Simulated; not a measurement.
Computed results, one entry a study.

```
A hypothetical structure for CuNi3As
1.0
     4.22680    0.00000    0.00000
     0.00000    4.22680    0.00000
     0.00000    0.00000    4.22680
As Cu Ni
1 1 3
Direct
  0.50000 0.50000 0.50000
  0.00000 0.00000 0.00000
  0.50000 0.00000 0.50000
  0.50000 0.50000 0.00000
  0.00000 0.50000 0.50000
# method: DFT, PBEsol, plane-wave PAW, files of the set soft_1, scalar-relativistic, ferromagnetic start, cell and ions relaxed at zero pressure; PAW set soft_1
# program: unnamed code
# settings: cutoff 420 eV, 7×7×7 k-mesh, Fermi-Dirac occupations, smearing width 0.05 eV, collinear spin, PAW set soft 1, starting moments 0 0.6 1 1 1 μB
# cost: 1 run, 19 s in all on 4 threads of Intel Xeon Platinum 8559C (Emerald Rapids), shared host (the runs of this entry)
# notes: The program’s warnings: seeded moment not kept.
# space group, relaxed: Pm-3m
# conventional cell: a = 4.227, b = 4.227, c = 4.227 Å; α = 90.0°, β = 90.0°, γ = 90.0°
# volume per atom: 15.10 Å³ (guess 12.32)
# total moment: 0.00 μB in the cell of 5 atoms
```

[Logs are printed without paths, hosts, clocks, repeated set-up lines and the standing remarks that a program may print on its own settings, such as how far it seeks lower states.]

[Hosts, paths, dates, database ids (printed as entryN), source tags and the programs' standing remarks are cut or masked in the printed files.]
